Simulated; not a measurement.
# Si(111) with SiCl3 on 25 % of the top atoms and H on the rest: bands and core levels, part 3 of 3

Wanted: the XPS lines and the band structure of Si(111) with SiCl3 on 25 % of the top atoms and H on the rest.

DFT, PBE, plane-wave PAW, default files, scalar-relativistic.

So far, gap on the k-mesh (eV): step 2 (relaxation) 1.14; step 3 (bands by layer) 1.14.

### Step 4. Core levels by total-energy differences

XPS shifts tell sites apart. Each chosen atom gets a core hole in a self-consistent pass of its own.

Input file input.yaml:

```yaml
crystal:
  lattice:
    - [7.6791796437, 0.0, 0.0]
    - [3.8395898218, 6.6503646517, 0.0]
    - [0.0, 0.0, 25.3684769138]
  atoms:
    - { symbol: Cl, position: [0.1407375124, 0.1460798262, 0.7391854858] }
    - { symbol: Cl, position: [0.7131826615, 0.1407375124, 0.7391854858] }
    - { symbol: Cl, position: [0.1460798262, 0.7131826615, 0.7391854858] }
    - { symbol: Si_h, position: [0.0, 0.0, 0.7082200412] }
    - { symbol: H, position: [0.5033824201, -0.0077926202, 0.6710590058] }
    - { symbol: H, position: [-0.0077926202, 0.5044102001, 0.6710590058] }
    - { symbol: H, position: [0.5044102001, 0.5033824201, 0.6710590058] }
    - { symbol: Si_h, position: [0.0, 0.0, 0.6143252782] }
    - { symbol: Si, position: [0.5003132607, -0.000979687, 0.6121289605] }
    - { symbol: Si, position: [-0.000979687, 0.5006664263, 0.6121289605] }
    - { symbol: Si, position: [0.5006664263, 0.5003132607, 0.6121289605] }
    - { symbol: Si, position: [0.8336504839, 0.3329692296, 0.5820013928] }
    - { symbol: Si, position: [0.3333333333, 0.3333333333, 0.5825024774] }
    - { symbol: Si, position: [0.8333802865, 0.8336504839, 0.5820013928] }
    - { symbol: Si, position: [0.3329692296, 0.8333802865, 0.5820013928] }
    - { symbol: Si, position: [0.8341698712, 0.3318505548, 0.4888682871] }
    - { symbol: Si, position: [0.3333333333, 0.3333333333, 0.4892800838] }
    - { symbol: Si, position: [0.8339795741, 0.8341698712, 0.4888682871] }
    - { symbol: Si, position: [0.3318505548, 0.8339795741, 0.4888682871] }
    - { symbol: Si_h, position: [0.1670013937, 0.1668389869, 0.4573306947] }
    - { symbol: Si, position: [0.6661596194, 0.1670013937, 0.4573306947] }
    - { symbol: Si, position: [0.1668389869, 0.6661596194, 0.4573306947] }
    - { symbol: Si, position: [0.6666666667, 0.6666666667, 0.4578686353] }
    - { symbol: Si, position: [0.1666666667, 0.1666666667, 0.364379502] }
    - { symbol: Si, position: [0.6666666667, 0.1666666667, 0.364379502] }
    - { symbol: Si, position: [0.1666666667, 0.6666666667, 0.364379502] }
    - { symbol: Si, position: [0.6666666667, 0.6666666667, 0.364379502] }
    - { symbol: Si, position: [0.0, 0.0, 0.333484743] }
    - { symbol: Si, position: [0.5, 0.0, 0.333484743] }
    - { symbol: Si, position: [0.0, 0.5, 0.333484743] }
    - { symbol: Si, position: [0.5, 0.5, 0.333484743] }
    - { symbol: H, position: [0.0, 0.0, 0.275933002] }
    - { symbol: H, position: [0.5, 0.0, 0.275933002] }
    - { symbol: H, position: [0.0, 0.5, 0.275933002] }
    - { symbol: H, position: [0.5, 0.5, 0.275933002] }
kpoints:
  mp_grid: { grid: [3, 3, 1] }
scf:
  occupations: { method: fermi_dirac, width: 0.02 }
  n_extra_bands: 25
hamiltonian:
  xc: pbe
  pseudopotentials: { kind: paw }
output:
  forces: true
  write_potential: true
  volumetric_format: []
  core_levels:
    shells: { Si_h: "2p" }
    counted_from: conduction_bottom
    add_spin: false
efield:
  axis: 3
  dipole_correction: true
```

The run is started by

```console
dft run input.yaml --threads 4 --pin off --max-ram 11264MiB --backend cpu --events-out ev --progress --plain --runs-dir out
```

The job ended after 1.7 min (4 threads of Arm Neoverse V2, shared host; peak memory 2.7 GiB; 6.7 min of CPU time).

This step gave:

```yaml
symmetry_operations: 1
```

Each level is the free energy with the hole less that without it. The electron stays in the lowest empty state, so these are excitation energies, not binding energies. The hole's nearest image is 7.7 Å away, and the holes carry no spin, so absolute levels are rough.

```
atom     region  shell  level (eV)  shift (eV)     j lines (eV)  doubts
 Si4  adsorbate     2p      102.62       +2.70  103.03 / 102.42       -
 Si8    layer 1     2p      100.21       +0.29  100.62 / 100.01       -
Si20     middle     2p       99.92       +0.00   100.33 / 99.72       -
```

Levels of p, d and f shells are means over their two j lines, weighted by degeneracy; the splitting comes from the atom's own solve. Shifts count from the last listed atom of each element. With the electron kept in the cell, its attraction to the hole differs by site and enters these shifts.

The Si 2p lines of the listed atoms alone (other atoms of the cell aren't counted), as Gaussians 0.5 eV wide, no depth weighting. Intensity against Si 2p level; read off at these points:

Si 2p level (eV), intensity (%) and a bar:
```
    98.80          0 
    99.00          0 
    99.20          3 #
    99.40         21 ######
    99.60         62 ###################
    99.80         96 #############################
    99.88        100 ##############################
   100.00         96 #############################
   100.20         74 ######################
   100.40         58 #################
   100.60         45 ##############
   100.80         24 #######
   101.00          6 ##
   101.20          1 
   101.40          0 
   101.60          0 
   101.80          1 
   102.00          9 ###
   102.20         36 ###########
   102.40         61 ##################
   102.60         46 ##############
   102.80         29 #########
   103.00         32 #########
   103.20         22 #######
   103.40          7 ##
   103.60          1 
   103.80          0 
   104.00          0
```

### Step 5. Results

* ionisation potential: 5.41 eV (upper face; lower face 4.69 eV)
* electron affinity (Kohn–Sham): 4.27 eV (slab's lowest empty level against the upper vacuum)
* Si core shifts among the listed atoms, from the last listed one: +0.00 to +2.70 eV

What this shows: The valence top of Si(111) with SiCl3 on 25 % of the top atoms and H on the rest lies 5.41 eV (upper face; lower face 4.69 eV) below the vacuum and the lowest empty level 4.27 eV below the vacuum of the upper face. Only the strongest levels a point were stored, too few to count surface states. The upper face's value lies 0.71 eV above that of the hydrogen-covered lower face; the difference is the dipole step of the groups. Core shifts: Si +0.00 to +2.70 eV. Among the sites run, the most bound Si 2p level is that of Si4 (adsorbate), bonded to 3 Cl and 1 Si; the least bound, 2.70 eV shallower, that of Si20 (middle), bonded to 4 Si. That is the order that electronegative neighbours give as a rule, though screening of the hole enters too. These are excitation energies with the electron kept in the cell, so its attraction to the hole, which differs by site, enters the order. At 21.2 eV the valence spectrum has its highest listed peaks within 10.8 eV at 2.9 eV (Cl 3p), 3.6 eV (Cl 3p), 4.3 eV (Cl 3p) and 5.5 eV (Cl 3p). At 1486.7 eV the valence spectrum has its highest listed peaks within 13 eV at 2.9 eV (Cl 3p), 3.6 eV (Cl 3p), 5.5 eV (Cl 3p), 6.5 eV (Si 3s) and 9.0 eV (Si 3s), and the deeper Cl 3s line at 15.8 eV is higher still. The shell named is the one with most of the intensity, cross sections included, not always the one with most states there. In the main run, from 1486.7 eV towards hard X-rays the Si 3s share grows by 17 points, as its cross section falls more slowly with photon energy than those of the shells it gains on. The spectra rest on a 3×3×1 mesh, so closely spaced maxima can be ripples of the mesh. The slab's own atoms span 7.1 Å, so bulk bands appear as a few quantum-well levels, and states of the two faces can mix. The affinity uses the Kohn–Sham gap, which is too small, so the true affinity is lower and the true ionisation potential usually higher.

[Logs are printed without paths, hosts, clocks, repeated set-up lines and the standing remarks that a program may print on its own settings, such as how far it seeks lower states.]

[Hosts, paths, dates, database ids (printed as entryN), source tags and the programs' standing remarks are cut or masked in the printed files.]

[Maps of the electrostatic potential energy from the program leave out the sawtooth potential of an applied field or a dipole correction, so their vacuum need not be flat; work functions include it.]
